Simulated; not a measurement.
# A CdS/MgSe heterostructure: alignment and tunnelling

Wanted: offsets, T(E) and decay with thickness for CdS/MgSe. The lead is CdS zinc blende(001) and the layer set into it MgSe zinc blende(001), on a common net of side 4.243 Å (+1.0 % and +0.0 % against typed lattice constants near PBE's). Layer spacings come from each crystal relaxed along the normal on that net, and the joins take bond lengths estimated from both crystals. The first steps treat the bulk crystals alone. r2SCAN has lattice constants of its own, so the true strain differs.

Calculated with an electronic-structure code; r2SCAN DFT, plane waves, PAW files, in the first sound run; inputs show where later runs differ.

### 1. Set-up

Symmetry: F-43m, No. 216, cubic system. The conventional cell has a = 6.000 Å, b = 6.000 Å, c = 6.000 Å, α = 90.00°, β = 90.00°, γ = 90.00°. Mg has 4 Se at 2.60 Å nearest. Nearest to Se lie 4 Mg at 2.60 Å. Farther neighbours and most contacts between anions are not listed.

### 2. Relaxing along the normal, strain 0.0001, crystal MgSe zinc blende(001)

The crystal is held to the common net and relaxed along the normal.

input.yaml reads:

```yaml
crystal:
  lattice:
    - [4.243, 0.0, 0.0]
    - [0.0, 4.243, 0.0]
    - [0.0, 0.0, 5.9996442984]
  atoms:
    - { symbol: Mg, position: [0.0, 0.0, 0.0] }
    - { symbol: Se, position: [0.5, 0.0, 0.25] }
    - { symbol: Mg, position: [0.5, 0.5, 0.5] }
    - { symbol: Se, position: [0.0, 0.5, 0.75] }
kpoints:
  mp_grid: { grid: [6, 6, 4] }
scf:
  occupations: { method: fixed }
  max_iter: 120
hamiltonian:
  xc: r2scan
output: {}
relax:
  f_tol: 0.01
  max_steps: 40
  cell: { fix: [a, b, angles] }
```

Started as:

```bash
dft run input.yaml --threads 4 --pin off --max-ram 10240MiB --backend cpu --events-out ev --progress --plain --runs-dir out
```

Numbers of over 12 decimals in the logs are rounded to 6 here.

The program printed:

```text
Engine: dft, aarch64-unknown-linux-gnu
Pseudopotentials: kind: paw
Pseudopotential: Mg, paw, valence charge 10, recommended cutoff 500 eV (meta_gga), Mg.paw
Pseudopotential: Se, paw, valence charge 16, recommended cutoff 500 eV (meta_gga), Se.paw
Functional definition: r2SCAN
  parameter k0 = 0.174
  parameter k1 = 0.065
  parameter a1 = 4.9479
  exchange = r2scan_x(k0 = k0, k1 = k1, a1 = a1)
  correlation = r2scan_c
Crystal: 4 atoms, lattice volume = 108.012 Å³
Basis set: ecut = 500 eV, 2725 PW (Γ), exchange–correlation on 128×128×180 points (64 copies of the dense FFT grid, shifted against one another)
Bands: 32, of which v1, the nominal top of the filled ones, is band 26 counted from 1 (25 counted from 0)
Symmetry: 16 space group operations
Space group: I-4m2 (ITA 119), of the structure as read, at distance tolerance 4.8e-5 Å
k-points: 30 of 144 (time reversal used)
Non-local potential: Mg, projectors of the file, l = 0: 3, l = 1: 2, l = 2: 1
Non-local potential: Se, projectors of the file, l = 0: 2, l = 1: 2, l = 2: 3, l = 3: 1
PAW form: soft (Blöchl's): semilocal exchange-correlation on the pseudo side does not see the compensation charge
PAW frozen core: Mg, regenerated for the run's functional (the file was generated under x = pbe(κ = 0.804, μ = 0.219515), c = pbe(β = 0.066725))
PAW frozen core: Se, regenerated for the run's functional (the file was generated under x = pbe(κ = 0.804, μ = 0.219515), c = pbe(β = 0.066725))
PAW one-centre angular grid: Mg, 302 points (default); XC on 224 Gauss nodes
PAW one-centre angular grid: Se, 590 points (default); XC on 160 Gauss nodes
Initial density: superposition of atomic densities (neutral atoms: chi_scale 0, normalization atom), corrected by the library's trained network
Initial wavefunctions: pseudopotential atomic-orbital guess
Functional: x = r2scan, c = r2scan; τ floored in thin density (d = 2e-4 eV/Å³)
SCF iter   1: F=—  HF=-14814.883896 eV  |F-HF|=—  |Δ(HF+E_count)|=         —  Δρ=5.41e-3  dr2=2.09e-2  dr2_τ=1.31e-2  ethr=1.77e-3  ⟨swp⟩=5.0  Hψ=3342  notcnv=0  defer=120
preconditioner: auto → Resta (q_TF=auto, 2.415 Å⁻¹)  ε∞=2.8  [insulator: Δε(μ)=3.209 eV  Ē_g=10.695 eV  n_scr=28 (ndim 8)  ℏωp=14.3 eV  f_vac=0.129  ε∞_Penn≈2.8]
SCF iter   2: F=—  HF=-14814.924410 eV  |F-HF|=—  |Δ(HF+E_count)|=   4.05e-2  Δρ=2.44e-3  dr2=6.05e-3  dr2_τ=1.39e-4  ethr=4.01e-5  ⟨swp⟩=3.0  Hψ=2099  notcnv=0  defer=120
SCF iter   3: F=—  HF=-14814.924437 eV  |F-HF|=—  |Δ(HF+E_count)|=   2.70e-5  Δρ=7.10e-4  dr2=7.55e-4  dr2_τ=1.43e-5  ethr=1.16e-5  ⟨swp⟩=3.0  Hψ=1745  notcnv=0  defer=90
automatic band count: iteration 3 solves 31 bands in place of 32: the levels show a gap, and the empty bands left out lie too high to hold charge; the band table lists the bands solved (type scf.n_extra_bands for more)
SCF iter   4: F=—  HF=-14814.924466 eV  |F-HF|=—  |Δ(HF+E_count)|=   2.91e-5  Δρ=2.02e-4  dr2=4.68e-5  dr2_τ=1.47e-6  ethr=1.45e-6  ⟨swp⟩=2.0  Hψ=1198  notcnv=0  defer=90
SCF iter   5: F=—  HF=-14814.924465 eV  |F-HF|=—  |Δ(HF+E_count)|=   9.42e-7  Δρ=5.32e-5  dr2=4.40e-6  dr2_τ=8.89e-8  ethr=9.00e-8  ⟨swp⟩=2.0  Hψ=1625  notcnv=0  defer=26
SCF iter   6: F=—  HF=-14814.924466 eV  |F-HF|=—  |Δ(HF+E_count)|=   1.02e-6  Δρ=9.64e-6  dr2=1.04e-7  dr2_τ=2.19e-9  ethr=8.46e-9  ⟨swp⟩=3.0  Hψ=1685  notcnv=0  defer=28
SCF iter   7: F=-14814.924466 eV  HF=-14814.924466 eV  |F-HF|=1.48e-9  |Δ(HF+E_count)|=   9.44e-8  Δρ=1.26e-6  dr2=2.50e-9  dr2_τ=3.17e-11  ethr=1.92e-10  ⟨swp⟩=4.0  Hψ=2850  notcnv=0
SCF 1 converged in 7 iterations: F = -14814.924466 eV  dr2 = 2.50e-9
  greatest PAW one-centre occupation: 1.000 electrons in one spin orbital (limit 2), on the Mg atom at site 2 (counted from 0), in its partial waves of l = 0
relax step   1: F+E_penalty+E_count = -14814.92446592 eV  Δ(F+E_penalty+E_count) = +0.000e0 eV  max|allowed force component| = 2.342e-17 eV/Å  Δτ_max = 0.0000 Å  P = -1.256 GPa  Ω = 108.012 Å³  fix = [a, b, alpha, beta, gamma]  reactions: a -1.255, b -1.255 GPa  (7 SCF iters, dr2 threshold 1.00e-7 eV, accepted)
Crystal: 4 atoms, lattice volume = 106.147 Å³
Basis set: ecut = 500 eV, 2709 PW (Γ), exchange–correlation on 128×128×180 points (64 copies of the dense FFT grid, shifted against one another)
Initial density: handed on by an earlier stage of this run
Initial wavefunctions: those handed on with the density
iter 1 solved again at ethr=2.07e-6 eV; its pass at ethr=3.10e-3 eV (dr2=1.08e-3 eV) is discarded
SCF iter   1: F=—  HF=-14814.930992 eV  |F-HF|=—  |Δ(HF+E_count)|=         —  Δρ=8.94e-4  dr2=1.09e-3  dr2_τ=1.25e-3  ethr=2.07e-6  ⟨swp⟩=2.1  Hψ=4467  notcnv=0  defer=54
automatic band count: iteration 1 solves 30 bands in place of 32: the levels show a gap, and the empty bands left out lie too high to hold charge; the band table lists the bands solved (type scf.n_extra_bands for more)
preconditioner: auto → Resta (q_TF=auto, 2.422 Å⁻¹)  ε∞=3.1  [insulator: Δε(μ)=3.245 eV  Ē_g=9.985 eV  n_scr=28 (ndim 8)  ℏωp=14.4 eV  f_vac=0.120  ε∞_Penn≈3.1]
SCF iter   2: F=—  HF=-14814.933242 eV  |F-HF|=—  |Δ(HF+E_count)|=   2.25e-3  Δρ=5.60e-4  dr2=4.60e-4  dr2_τ=7.96e-6  ethr=2.07e-6  ⟨swp⟩=2.1  Hψ=1206  notcnv=0  defer=60
SCF iter   3: F=—  HF=-14814.933316 eV  |F-HF|=—  |Δ(HF+E_count)|=   7.34e-5  Δρ=1.16e-4  dr2=1.87e-5  dr2_τ=8.05e-7  ethr=8.85e-7  ⟨swp⟩=2.0  Hψ=1380  notcnv=0  defer=60
SCF iter   4: F=—  HF=-14814.933341 eV  |F-HF|=—  |Δ(HF+E_count)|=   2.50e-5  Δρ=4.12e-5  dr2=1.47e-6  dr2_τ=5.43e-8  ethr=3.60e-8  ⟨swp⟩=2.0  Hψ=1144  notcnv=0
SCF iter   5: F=-14814.933343 eV  HF=-14814.933343 eV  |F-HF|=2.14e-7  |Δ(HF+E_count)|=   2.09e-6  Δρ=1.19e-5  dr2=1.76e-7  dr2_τ=9.56e-9  ethr=7.69e-10  ⟨swp⟩=4.2  Hψ=3354  notcnv=0
SCF 2 converged in 5 iterations: F = -14814.933343 eV  dr2 = 1.76e-7
relax step   2: F+E_penalty+E_count = -14814.93334271 eV  Δ(F+E_penalty+E_count) = -8.877e-3 eV  max|allowed force component| = 8.489e-17 eV/Å  Δτ_max = 0.0000 Å  P = -0.461 GPa  Ω = 106.147 Å³  energy of the carried Pulay correction = +1.483e-4 eV  fix = [a, b, alpha, beta, gamma]  reactions: a -0.572, b -0.572 GPa  (5 SCF iters, dr2 threshold 4.00e-7 eV, accepted)
Crystal: 4 atoms, lattice volume = 105.712 Å³
Basis set: ecut = 500 eV, 2701 PW (Γ), exchange–correlation on 128×128×180 points (64 copies of the dense FFT grid, shifted against one another)
iter 1 solved again at ethr=1.13e-7 eV; its pass at ethr=3.10e-3 eV (dr2=5.88e-5 eV) is discarded
SCF iter   1: F=—  HF=-14814.933555 eV  |F-HF|=—  |Δ(HF+E_count)|=         —  Δρ=2.12e-4  dr2=6.17e-5  dr2_τ=7.01e-5  ethr=1.13e-7  ⟨swp⟩=2.9  Hψ=4065  notcnv=0  defer=59
automatic band count: iteration 1 solves 30 bands in place of 32: the levels show a gap, and the empty bands left out lie too high to hold charge; the band table lists the bands solved (type scf.n_extra_bands for more)
preconditioner: auto → Resta (q_TF=auto, 2.424 Å⁻¹)  ε∞=3.1  [insulator: Δε(μ)=3.266 eV  Ē_g=10.001 eV  n_scr=28 (ndim 8)  ℏωp=14.4 eV  f_vac=0.124  ε∞_Penn≈3.1]
SCF iter   2: F=—  HF=-14814.933694 eV  |F-HF|=—  |Δ(HF+E_count)|=   1.40e-4  Δρ=1.32e-4  dr2=2.58e-5  dr2_τ=4.31e-7  ethr=1.13e-7  ⟨swp⟩=2.0  Hψ=1200  notcnv=0  defer=60
SCF iter   3: F=—  HF=-14814.933699 eV  |F-HF|=—  |Δ(HF+E_count)|=   4.56e-6  Δρ=2.99e-5  dr2=1.25e-6  dr2_τ=7.22e-8  ethr=4.96e-8  ⟨swp⟩=2.0  Hψ=1320  notcnv=0  defer=60
SCF iter   4: F=-14814.933700 eV  HF=-14814.933700 eV  |F-HF|=7.10e-8  |Δ(HF+E_count)|=   1.25e-6  Δρ=1.11e-5  dr2=9.92e-8  dr2_τ=4.97e-9  ethr=2.73e-10  ⟨swp⟩=3.0  Hψ=4189  notcnv=0
SCF 3 converged in 4 iterations: F = -14814.933700 eV  dr2 = 9.92e-8
relax step   3: F+E_penalty+E_count = -14814.93370038 eV  Δ(F+E_penalty+E_count) = -3.577e-4 eV  max|allowed force component| = 8.560e-17 eV/Å  Δτ_max = 0.0000 Å  P = -0.267 GPa  Ω = 105.712 Å³  energy of the carried Pulay correction = +1.834e-4 eV  fix = [a, b, alpha, beta, gamma]  reactions: a -0.401, b -0.401 GPa  (4 SCF iters, dr2 threshold 1.42e-7 eV, accepted)
Initial wavefunctions: pseudopotential atomic-orbital guess (no wavefunctions were taken with the density)
iter 1 solved again at ethr=5.71e-8 eV; its pass at ethr=3.10e-3 eV (dr2=2.97e-5 eV) is discarded
SCF iter   1: F=—  HF=-14814.933515 eV  |F-HF|=—  |Δ(HF+E_count)|=         —  Δρ=1.49e-5  dr2=1.04e-7  dr2_τ=1.36e-7  ethr=5.71e-8  ⟨swp⟩=3.6  Hψ=5628  notcnv=0  defer=120
preconditioner: auto → Resta (q_TF=auto, 2.424 Å⁻¹)  ε∞=2.8  [insulator: Δε(μ)=3.269 eV  Ē_g=10.736 eV  n_scr=28 (ndim 8)  ℏωp=14.4 eV  f_vac=0.125  ε∞_Penn≈2.8]
SCF iter   2: F=—  HF=-14814.933514 eV  |F-HF|=—  |Δ(HF+E_count)|=   6.90e-7  Δρ=8.57e-6  dr2=4.60e-8  dr2_τ=3.08e-9  ethr=2.00e-10  ⟨swp⟩=2.0  Hψ=1684  notcnv=0  defer=116
SCF iter   3: F=—  HF=-14814.933514 eV  |F-HF|=—  |Δ(HF+E_count)|=   7.59e-8  Δρ=3.33e-6  dr2=9.74e-9  dr2_τ=4.16e-10  ethr=8.84e-11  ⟨swp⟩=2.0  Hψ=1124  notcnv=0  defer=116
SCF iter   4: F=—  HF=-14814.933514 eV  |F-HF|=—  |Δ(HF+E_count)|=   1.60e-8  Δρ=5.41e-7  dr2=2.88e-10  dr2_τ=1.24e-11  ethr=1.87e-11  ⟨swp⟩=2.0  Hψ=1144  notcnv=0  defer=116
SCF iter   5: F=-14814.933514 eV  HF=-14814.933514 eV  |F-HF|=1.09e-11  |Δ(HF+E_count)|=  3.24e-10  Δρ=6.82e-8  dr2=5.10e-12  dr2_τ=1.71e-13  ethr=1.00e-12  ⟨swp⟩=3.0  Hψ=3777  notcnv=0
SCF 4 converged in 5 iterations: F = -14814.933514 eV  dr2 = 5.10e-12
relax step   4: F+E_penalty+E_count = -14814.93351418 eV  Δ(F+E_penalty+E_count) = +1.862e-4 eV  max|allowed force component| = 7.709e-17 eV/Å  Δτ_max = 0.0000 Å  P = -0.266 GPa  Ω = 105.712 Å³  fix = [a, b, alpha, beta, gamma]  reactions: a -0.400, b -0.400 GPa  stress off target by 2.20e-3 GPa on what of the cell is left free  SCF on the basis re-selected at this cell (its energy is not comparable with the rows above)  (5 SCF iters)
basis re-selected at this cell: Δ(F+E_penalty+E_count) = +1.862e-4 eV, ΔP = +0.001 GPa vs the last step (what re-selecting the basis moved, of the pressure what is left beyond the Pulay correction that the steps carried, after the strain that the cell walked since its last selection, with what the two solves' SCF thresholds leave and, on support functions, any second-order correction that the steps lacked; it is no m [...]
SCF converged after 5 iterations
Free energy (F): -14814.933514 eV
Harris-Foulkes:  -14814.933514 eV  (|F-HF|=1.09e-11)
Internal energy: -14814.933514 eV  (E = F + TS)
E sigma→0 (E₀):  -14814.933514 eV
Fermi energy:    3.847014 eV
--- Per-component energies (eV) ---
  E_band       = -1604.175892
  E_kinetic    = 390.996330
  E_local      = -8835.955159  (includes V_loc(G=0)·N_el)
  E_nonlocal   = -1001.145423
  E_hartree    = 3895.296562
  E_xc         = -252.890427
  E_vxc        = -292.827848  (∫ρ·V_xc dr)
  E_paw        = -4441.803835  (= ΣΔE_a)
  E_vpaw       = 328.561315  (= ΣTr[D̂ρ^β])
  E_aug_tail   = -0.000416  (compensation charges beyond the density's cutoff)
  E_vtau       = 15.602270  (kinetic-family band-sum trace: ∫τ·v_τ [+ j·A + Jᵃ·Aᵃ] dr)
  E_ewald      = -4565.849189
  E_core_change = -3.581957  (= ΣΔE_core)
  E_smearing   = -0.000000  (= −TS)
  E_closure    = 0.000000  (closes the sum)
  Σ components = -14814.933514   (vs F -14814.933514, Δ=0.00e0)
--- Forces (eV/Å), atoms counted from 1 ---
  atom   1  Mg    -0.00000000     0.00000000     0.00000000
  atom   2  Se     0.00000000    -0.00000000     0.00000000
  atom   3  Mg    -0.00000000     0.00000000     0.00000000
  atom   4  Se     0.00000000    -0.00000000     0.00000000
  max |Σ_I F_I| component: 2.50e-16 eV/Å
--- Stress (GPa, compression-positive) ---
       -0.399866       0.000000       0.000000
        0.000000      -0.399866       0.000000
        0.000000       0.000000       0.002198
  P = ⅓ Tr σ = -0.2658 GPa (-2.658 kbar)
--- Relaxed structure (3 steps of the walk, 3 accepted, 1 SCFs on fresh bases) ---
  F+E_penalty+E_count = -14814.93351418 eV   max|allowed force component| = 7.709e-17 eV/Å   (the final SCF, on the basis selected at the relaxed cell)
  cell:  # Å, volume = 105.7120 Å³
    - [4.243, 0.0, 0]
    - [0.0, 4.243, 0]
    - [0, 0, 5.871893]
  atoms:
    - { symbol: Mg, position: [0, 0, 0] }
    - { symbol: Se, position: [0.5, 0, 0.250000] }
    - { symbol: Mg, position: [0.5, 0.5, 0.500000] }
    - { symbol: Se, position: [0, 0.5, 0.750000] }
```

The job ended after 13 s (4 threads of Arm Neoverse V2, shared host; peak memory 0.56 GiB).

Relaxation path:

```tsv
step	energy less that of the first step (eV)	largest force component (eV/Å)	pressure (GPa)	volume (Å³)
1	0.0000	0.0000	-1.26	108.01
2	-0.0089	0.0000	-0.46	106.15
3	-0.0092	0.0000	-0.27	105.71
4*	-0.0090	0.0000	-0.27	105.71
```

Relaxation steps marked * repeat the geometry before them on a plane-wave basis chosen anew for their cell, so energy and pressure can jump there.

Forces are held to the 16 operations that the run works with; a distortion that breaks them can't arise in this run.

```tsv
cell as run	before	after	change
a (Å)	4.243	4.243	+0.0 %
b (Å)	4.243	4.243	+0.0 %
c (Å)	6.000	5.872	-2.1 %
volume (Å³/atom)	27.00	26.43	-2.1 %
```

The relaxed structure:

```xyz
4
Lattice="4.2430 0.0000 0.0000 0.0000 4.2430 0.0000 0.0000 0.0000 5.8719" Properties=species:S:1:pos:R:3 pbc="T T T"
Mg    0.0000    0.0000    0.0000
Se    2.1215    0.0000    1.4680
Mg    2.1215    2.1215    2.9359
Se    0.0000    2.1215    4.4039
```

This step gave:

```
free energy  : -14814.9335 eV
Fermi energy : 3.847 eV
pressure     : -0.2658 GPa
```

### 3. Band edges, strain 0.0001, crystal MgSe zinc blende(001)

The band edges of this cell are searched, off the mesh as well.

input.yaml: that of step 2 with these lines changed.

```diff
@@ -4,3 +4,3 @@
     - [0.0, 4.243, 0.0]
-    - [0.0, 0.0, 5.9996442984]
+    - [0.0, 0.0, 5.8718932067]
   atoms:
@@ -12,2 +12,3 @@
   mp_grid: { grid: [6, 6, 4] }
+  band_path: { path: [VBM, CBM], npoints: 24 }
 scf:
@@ -17,6 +18,7 @@
   xc: r2scan
-output: {}
-relax:
-  f_tol: 0.01
-  max_steps: 40
-  cell: { fix: [a, b, angles] }
+output:
+  eigenvalues: true
+checkpoint:
+  write: MgSe.run
+  compress: false
+  write_wavefunctions: false
```

The program printed:

```text
[...]
Crystal: 4 atoms, lattice volume = 105.712 Å³
Basis set: ecut = 500 eV, 2701 PW (Γ), exchange–correlation on 128×128×180 points (64 copies of the dense FFT grid, shifted against one another)
Bands: 32, of which v1, the nominal top of the filled ones, is band 26 counted from 1 (25 counted from 0)
Symmetry: 16 space group operations
[...]
k-points: 30 of 144 (time reversal used)
[...]
SCF iter   1: F=—  HF=-14814.890254 eV  |F-HF|=—  |Δ(HF+E_count)|=         —  Δρ=5.47e-3  dr2=2.06e-2  dr2_τ=1.40e-2  ethr=1.77e-3  ⟨swp⟩=5.0  Hψ=3371  notcnv=0  defer=120
[...]
SCF iter   6: F=-14814.933514 eV  HF=-14814.933514 eV  |F-HF|=7.40e-8  |Δ(HF+E_count)|=   1.02e-6  Δρ=9.44e-6  dr2=9.55e-8  dr2_τ=2.05e-9  ethr=1.92e-10  ⟨swp⟩=6.4  Hψ=4203  notcnv=0
SCF 1 converged in 6 iterations: F = -14814.933514 eV  dr2 = 9.55e-8
[...]
NSCF: frozen V_eff on 40 k-points
[...]
SCF converged after 6 iterations
Free energy (F): -14814.933514 eV
[...]
Internal energy: -14814.933514 eV  (E = F + TS)
E sigma→0 (E₀):  -14814.933514 eV
Fermi energy:    3.847122 eV
[...]
--- Band table (eV; the first three rows and the last of 30) ---
  k-point 0: bands = [... 22 lower, 2.6323, 3.7888, 3.7888, 3.8471, 7.1158, 7.6701, 9.2129, 11.5829, ... 2 higher]
  k-point 1: bands = [... 22 lower, 2.7732, 3.1137, 3.5825, 3.5825, 8.0887, 8.1298, 9.4528, 10.9792, ... 2 higher]
  k-point 2: bands = [... 22 lower, 3.1465, 3.1465, 3.1465, 3.1465, 8.9914, 8.9914, 10.0530, 10.0530, ... 2 higher]
  k-point 29: bands = [... 22 lower, 1.9289, 1.9289, 2.4317, 2.4317, 9.5588, 9.5588, 11.7607, 11.7607, ... 2 higher]
```

Wall time 15 s (4 threads); peak memory 0.55 GiB.

Numbers from this step:

```
gap on the k-mesh   : 3.269 eV
gap on path         : 3.269 eV, by band count; negative where bands overlap
edge places on path : 0, 0 1/A along the path
```

Levels at VBM (eV): -2.87, -1.21, -1.21, -0.06, -0.06, 0.00, 3.27, 3.82, 5.37, 7.74, 7.74, 7.74.

The searched edges give 3.27 eV, as on the mesh.

[end of part 1 of 5]

[Logs are printed without paths, hosts, clocks, repeated set-up lines and the standing remarks that a program may print on its own settings, such as how far it seeks lower states.]

[Hosts, paths, dates, database ids (printed as entryN), source tags and the programs' standing remarks are cut or masked in the printed files.]
